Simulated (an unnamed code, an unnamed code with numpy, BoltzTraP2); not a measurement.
# MgH2 (invented, CdI2 type): deformation potentials from strained cells, part 2 of 2

What does a small strain do to the gap and valleys of MgH2 (invented, CdI2 type)? The cell was relaxed beforehand at this level; its volume lies 23.3 % under that of the starting entry.

unnamed code; DFT LDA, scalar-relativistic, plane waves, PAW.

So far. Step 5 (Strained cell: uniform, -0.5 %): The pressure is 0.57 GPa.

## Step 8: Strained cell: along z, +0.5 %

A stretch along z gives the potentials and stresses for that axis.

The cell differs from the one that the last finished run ended in (a 2.952 → 2.967 Å, c 4.186 → 4.207 Å; other edges change by under 0.2 %).

The input, input.yaml:

```yaml
crystal:
  lattice:
    - [2.9673158605, -2.857e-07, 0.0]
    - [-1.4836576828, 2.5697710591, 0.0]
    - [0.0, 0.0, 4.2065730143]
  atoms:
    - { symbol: Mg, position: [0.0, 0.0, 0.0] }
    - { symbol: H, position: [0.3333333333, 0.6666666667, 0.2233277338] }
    - { symbol: H, position: [0.6666666667, 0.3333333333, 0.7766722662] }
kpoints:
  mp_grid: { grid: [9, 9, 4] }
hamiltonian:
  xc: lda
scf:
  occupations: { method: gaussian, width: 0.01 }
  n_extra_bands: 6
output:
  forces: true
  stress: true
  eigenvalues: true
  eigenstates:
    kpoints:
      - [-0.445876747, 0.445876747, 0.386689822]
      - [0.0, -0.445876747, 0.386689822]
      - [-0.445876747, 0.0, -0.386689822]
      - [0.333333333, 0.333333333, 0.0]
      - [-0.369244956, 0.185268753, 3.2941e-05]
      - [-0.183976203, -0.185268753, 3.2941e-05]
      - [-0.369244956, 0.183976203, -3.2941e-05]
      - [-0.183976203, 0.369244956, -3.2941e-05]
      - [-0.185268753, -0.183976203, -3.2941e-05]
      - [0.185268753, -0.369244956, -3.2941e-05]
  write_potential: true
  volumetric_format: npy
relax:
  adjacent_minimum: "off"
  f_tol: 0.002
  max_steps: 30
```

Run with:

```console
dft run input.yaml --threads 2 --pin off --max-ram 5120MiB --backend cpu --events-out ev --progress --plain --runs-dir out
```

Numbers of over 12 decimals in the logs are rounded to 6 here.

The program printed:

```text
[...]
Crystal: 3 atoms, lattice volume = 32.076 Å³
Basis set: ecut = 420 eV, 615 PW (Γ)
Bands: 12, of which v1, the nominal top of the filled ones, is band 6 counted from 1 (5 counted from 0)
Symmetry: 12 space group operations
[...]
k-points: 43 of 324
[...]
k-point 42: bands = [... 2 lower, -39.0326, -39.0326, 0.2990, 0.2990, 6.8829, 6.8829, 7.2786, 8.0248, ... 2 higher]
--- Relaxed structure (3 steps of the walk, 3 accepted, 0 SCFs on fresh bases) ---
  F+E_penalty+E_count = -1933.24968758 eV   max|allowed force component| = 1.217e-4 eV/Å
  atoms:
    - { symbol: Mg, position: [0, 0, 0] }
    - { symbol: H, position: [0.333333, 0.666667, 0.222254] }
    - { symbol: H, position: [0.666667, 0.333333, 0.777746] }
[key lines of the parts left out:]
SCF converged after 4 iterations
Free energy (F): -1933.249688 eV
Fermi energy:    3.289076 eV
P = ⅓ Tr σ = -0.0213 GPa (-0.213 kbar)
```

Run time: 1.7 s. Hardware: 2 threads of Arm Neoverse V2, shared host; peak memory 0.26 GiB.

From the run's Fermi level; bands 1 to 6 are filled. Levels at the listed points:

| k1 | k2 | k3 | band 4 (eV) | band 5 (eV) | band 6 (eV) | band 7 (eV) | band 8 (eV) | band 9 (eV) |
| --- | --- | --- | --- | --- | --- | --- | --- | --- |
| -0.4459 | 0.4459 | 0.3867 | -42.29 | -4.401 | -2.819 | 1.709 | 3.479 | 9.779 |
| 0 | -0.4459 | 0.3867 | -42.29 | -4.401 | -2.819 | 1.709 | 3.479 | 9.779 |
| -0.4459 | 0 | -0.3867 | -42.29 | -4.401 | -2.819 | 1.709 | 3.479 | 9.779 |
| 0.3333 | 0.3333 | 0 | -42.32 | -3.289 | -3.289 | 2.321 | 5.787 | 5.787 |
| -0.3692 | 0.1853 | 0 | -42.29 | -6.506 | -1.809 | 4.72 | 4.761 | 6.447 |
| -0.184 | -0.1853 | 0 | -42.29 | -6.506 | -1.809 | 4.72 | 4.761 | 6.447 |
| -0.3692 | 0.184 | 0 | -42.29 | -6.506 | -1.809 | 4.72 | 4.761 | 6.447 |
| -0.184 | 0.3692 | 0 | -42.29 | -6.506 | -1.809 | 4.72 | 4.761 | 6.447 |
| -0.1853 | -0.184 | 0 | -42.29 | -6.506 | -1.809 | 4.72 | 4.761 | 6.447 |
| 0.1853 | -0.3692 | 0 | -42.29 | -6.506 | -1.809 | 4.72 | 4.761 | 6.447 |

## Step 9: Strained cell: along z, -0.5 %

The same strain reversed: the difference of the two runs gives the linear term.

The cell differs from the one that the last finished run ended in (c 4.207 → 4.165 Å).

Changes to input.yaml since step 8:

```diff
@@ -4,3 +4,3 @@
     - [-1.4836576828, 2.5697710591, 0.0]
-    - [0.0, 0.0, 4.2065730143]
+    - [0.0, 0.0, 4.1647165664]
   atoms:
```

The program printed:

```text
[...]
Crystal: 3 atoms, lattice volume = 31.757 Å³
Basis set: ecut = 420 eV, 601 PW (Γ)
Bands: 12, of which v1, the nominal top of the filled ones, is band 6 counted from 1 (5 counted from 0)
Symmetry: 12 space group operations
[...]
k-points: 43 of 324
[...]
k-point 42: bands = [... 2 lower, -38.9520, -38.9520, 0.3829, 0.3829, 6.9304, 6.9304, 7.3999, 8.0574, ... 2 higher]
--- Relaxed structure (3 steps of the walk, 3 accepted, 0 SCFs on fresh bases) ---
  F+E_penalty+E_count = -1933.24963271 eV   max|allowed force component| = 1.254e-4 eV/Å
  atoms:
    - { symbol: Mg, position: [0, 0, 0] }
    - { symbol: H, position: [0.333333, 0.666667, 0.224307] }
    - { symbol: H, position: [0.666667, 0.333333, 0.775693] }
[key lines of the parts left out:]
SCF converged after 4 iterations
Free energy (F): -1933.249633 eV
Fermi energy:    3.385890 eV
P = ⅓ Tr σ = 0.0490 GPa (0.490 kbar)
```

Run time: 1.7 s. Hardware: 2 threads; peak memory 0.26 GiB; 2.9 s of CPU time.

From the run's Fermi level; bands 1 to 6 are filled. Levels at the listed points:

```csv
k1,k2,k3,band 4 (eV),band 5 (eV),band 6 (eV),band 7 (eV),band 8 (eV),band 9 (eV)
-0.4459,0.4459,0.3867,-42.31,-4.411,-2.845,1.675,3.445,9.785
0,-0.4459,0.3867,-42.31,-4.411,-2.845,1.675,3.445,9.785
-0.4459,0,-0.3867,-42.31,-4.411,-2.845,1.675,3.445,9.785
0.3333,0.3333,0,-42.34,-3.324,-3.324,2.263,5.835,5.835
-0.3692,0.1853,0,-42.31,-6.553,-1.791,4.729,4.754,6.454
-0.184,-0.1853,0,-42.31,-6.553,-1.791,4.729,4.754,6.454
-0.3692,0.184,0,-42.31,-6.553,-1.791,4.729,4.754,6.454
-0.184,0.3692,0,-42.31,-6.553,-1.791,4.729,4.754,6.454
-0.1853,-0.184,0,-42.31,-6.553,-1.791,4.729,4.754,6.454
0.1853,-0.3692,0,-42.31,-6.553,-1.791,4.729,4.754,6.454
```

## Step 10: Deformation potentials

Levels of different cells share no zero. Differences between bands need none; single edges are taken against the potential at the nuclei and a deep semicore band.

This step: DFT LDA, scalar-relativistic, plane waves, PAW (unnamed code with numpy post-processing).

This step gave:

```
conduction volume potential             : 1.337 eV, from the deepest semicore band
valence volume potential                : 1.52 eV, from the deepest semicore band
longitudinal constants                  : 121.6, 121.6, 17.5 GPa, along x, y and z of the run's Cartesian frame, ions relaxed
modulus for uniform scaling (Voigt)     : 36.1 GPa
bulk modulus                            : 14.7 GPa
volume deformation potential of the gap : -0.182 eV, dE_gap/dlnV
pressure coefficient of the gap         : -253.4 meV/GPa
```

Central differences at +-0.005; hydro per unit volume strain; mean over a degenerate set; potential at the nuclei: smooth potential under a Gaussian of 0.2 Å, mean over atoms; neither reference gives absolute potentials. Deformation, by row:

| strain | band | point | kx (Å⁻¹) | ky (Å⁻¹) | kz (Å⁻¹) | dE/d(strain), from the electrostatic potential at the nuclei (eV) | the same from the deepest semicore band (eV) | lowest branch less the mean (eV) | highest branch less the mean (eV) |
| --- | --- | --- | --- | --- | --- | --- | --- | --- | --- |
| hydro | conduction | (0,0.45,-0.39) | -0.944 | 0.545 | 0.58 | -0.074 | 1.337 | - | - |
| hydro | conduction | K | -1.412 | 0 | 0 | -2.746 | -1.335 | - | - |
| hydro | valence | Γ-K 0.55 | -0.782 | 0.002 | 0 | 0.109 | 1.52 | - | - |
| xx | conduction | (0,0.45,-0.39) | -0.944 | 0.545 | 0.58 | -3.533 | -1.466 | - | - |
| xx | conduction | (0,0.45,-0.39) | 0 | -1.09 | 0.58 | 4.231 | 6.299 | - | - |
| xx | conduction | K | -1.412 | 0 | 0 | -6.183 | -4.116 | - | - |
| xx | valence | Γ-K 0.55 | -0.782 | 0.002 | 0 | 0.811 | 2.879 | - | - |
| xx | valence | Γ-K 0.55 | -0.39 | -0.678 | 0 | 2.464 | 4.532 | - | - |
| xx | valence | Γ-K 0.55 | -0.392 | -0.676 | 0 | 2.442 | 4.509 | - | - |
| zz | conduction | (0,0.45,-0.39) | -0.944 | 0.545 | 0.58 | 1.668 | 1.766 | - | - |
| zz | conduction | K | -1.412 | 0 | 0 | 4.127 | 4.225 | - | - |
| zz | valence | Γ-K 0.55 | -0.782 | 0.002 | 0 | -3.481 | -3.383 | - | - |

One per cent more volume, by uniform scaling, moves the gap of 3.49 eV by -2 meV.

## Step 11: Outcome

```yaml
conduction_volume_potential: 1.337 eV, from the deepest semicore band
valence_volume_potential: 1.52 eV, from the deepest semicore band
longitudinal_constants: 121.6, 121.6, 17.5 GPa, along x, y and z of the run's Cartesian frame, ions relaxed
modulus_for_uniform_scaling_voigt: 36.1 GPa
bulk_modulus: 14.7 GPa
volume_deformation_potential_of_the_gap: -0.182 eV, dE_gap/dlnV
pressure_coefficient_of_the_gap: -253.4 meV/GPa
```

The gap changes by -0.18 eV per unit of uniform volume strain, and by -253 meV per GPa of hydrostatic pressure. The gap hardly moves with uniform scaling of the cell. Pressure strains the axes unevenly, the soft one most, so the pressure coefficient follows from the strain along each axis and is not the volume potential over the bulk modulus. Differences between bands need no reference. Shifts of a single edge depend on the reference, and neither one used here is absolute. The structure was built on a prototype and is not known to exist; its stability against other structures was not tested. Below cubic symmetry pressure strains the axes unequally, so the pressure coefficient is built from the potentials along the axes and differs from −a/B.

[Launcher and loader lines and one remark on files are left out of these logs.]

[Logs are printed without paths, hosts, clocks, repeated set-up lines and the standing remarks that a program may print on its own settings, such as how far it seeks lower states.]

[Hosts, paths, dates, database ids (printed as entryN), source tags and the programs' standing remarks are cut or masked in the printed files.]
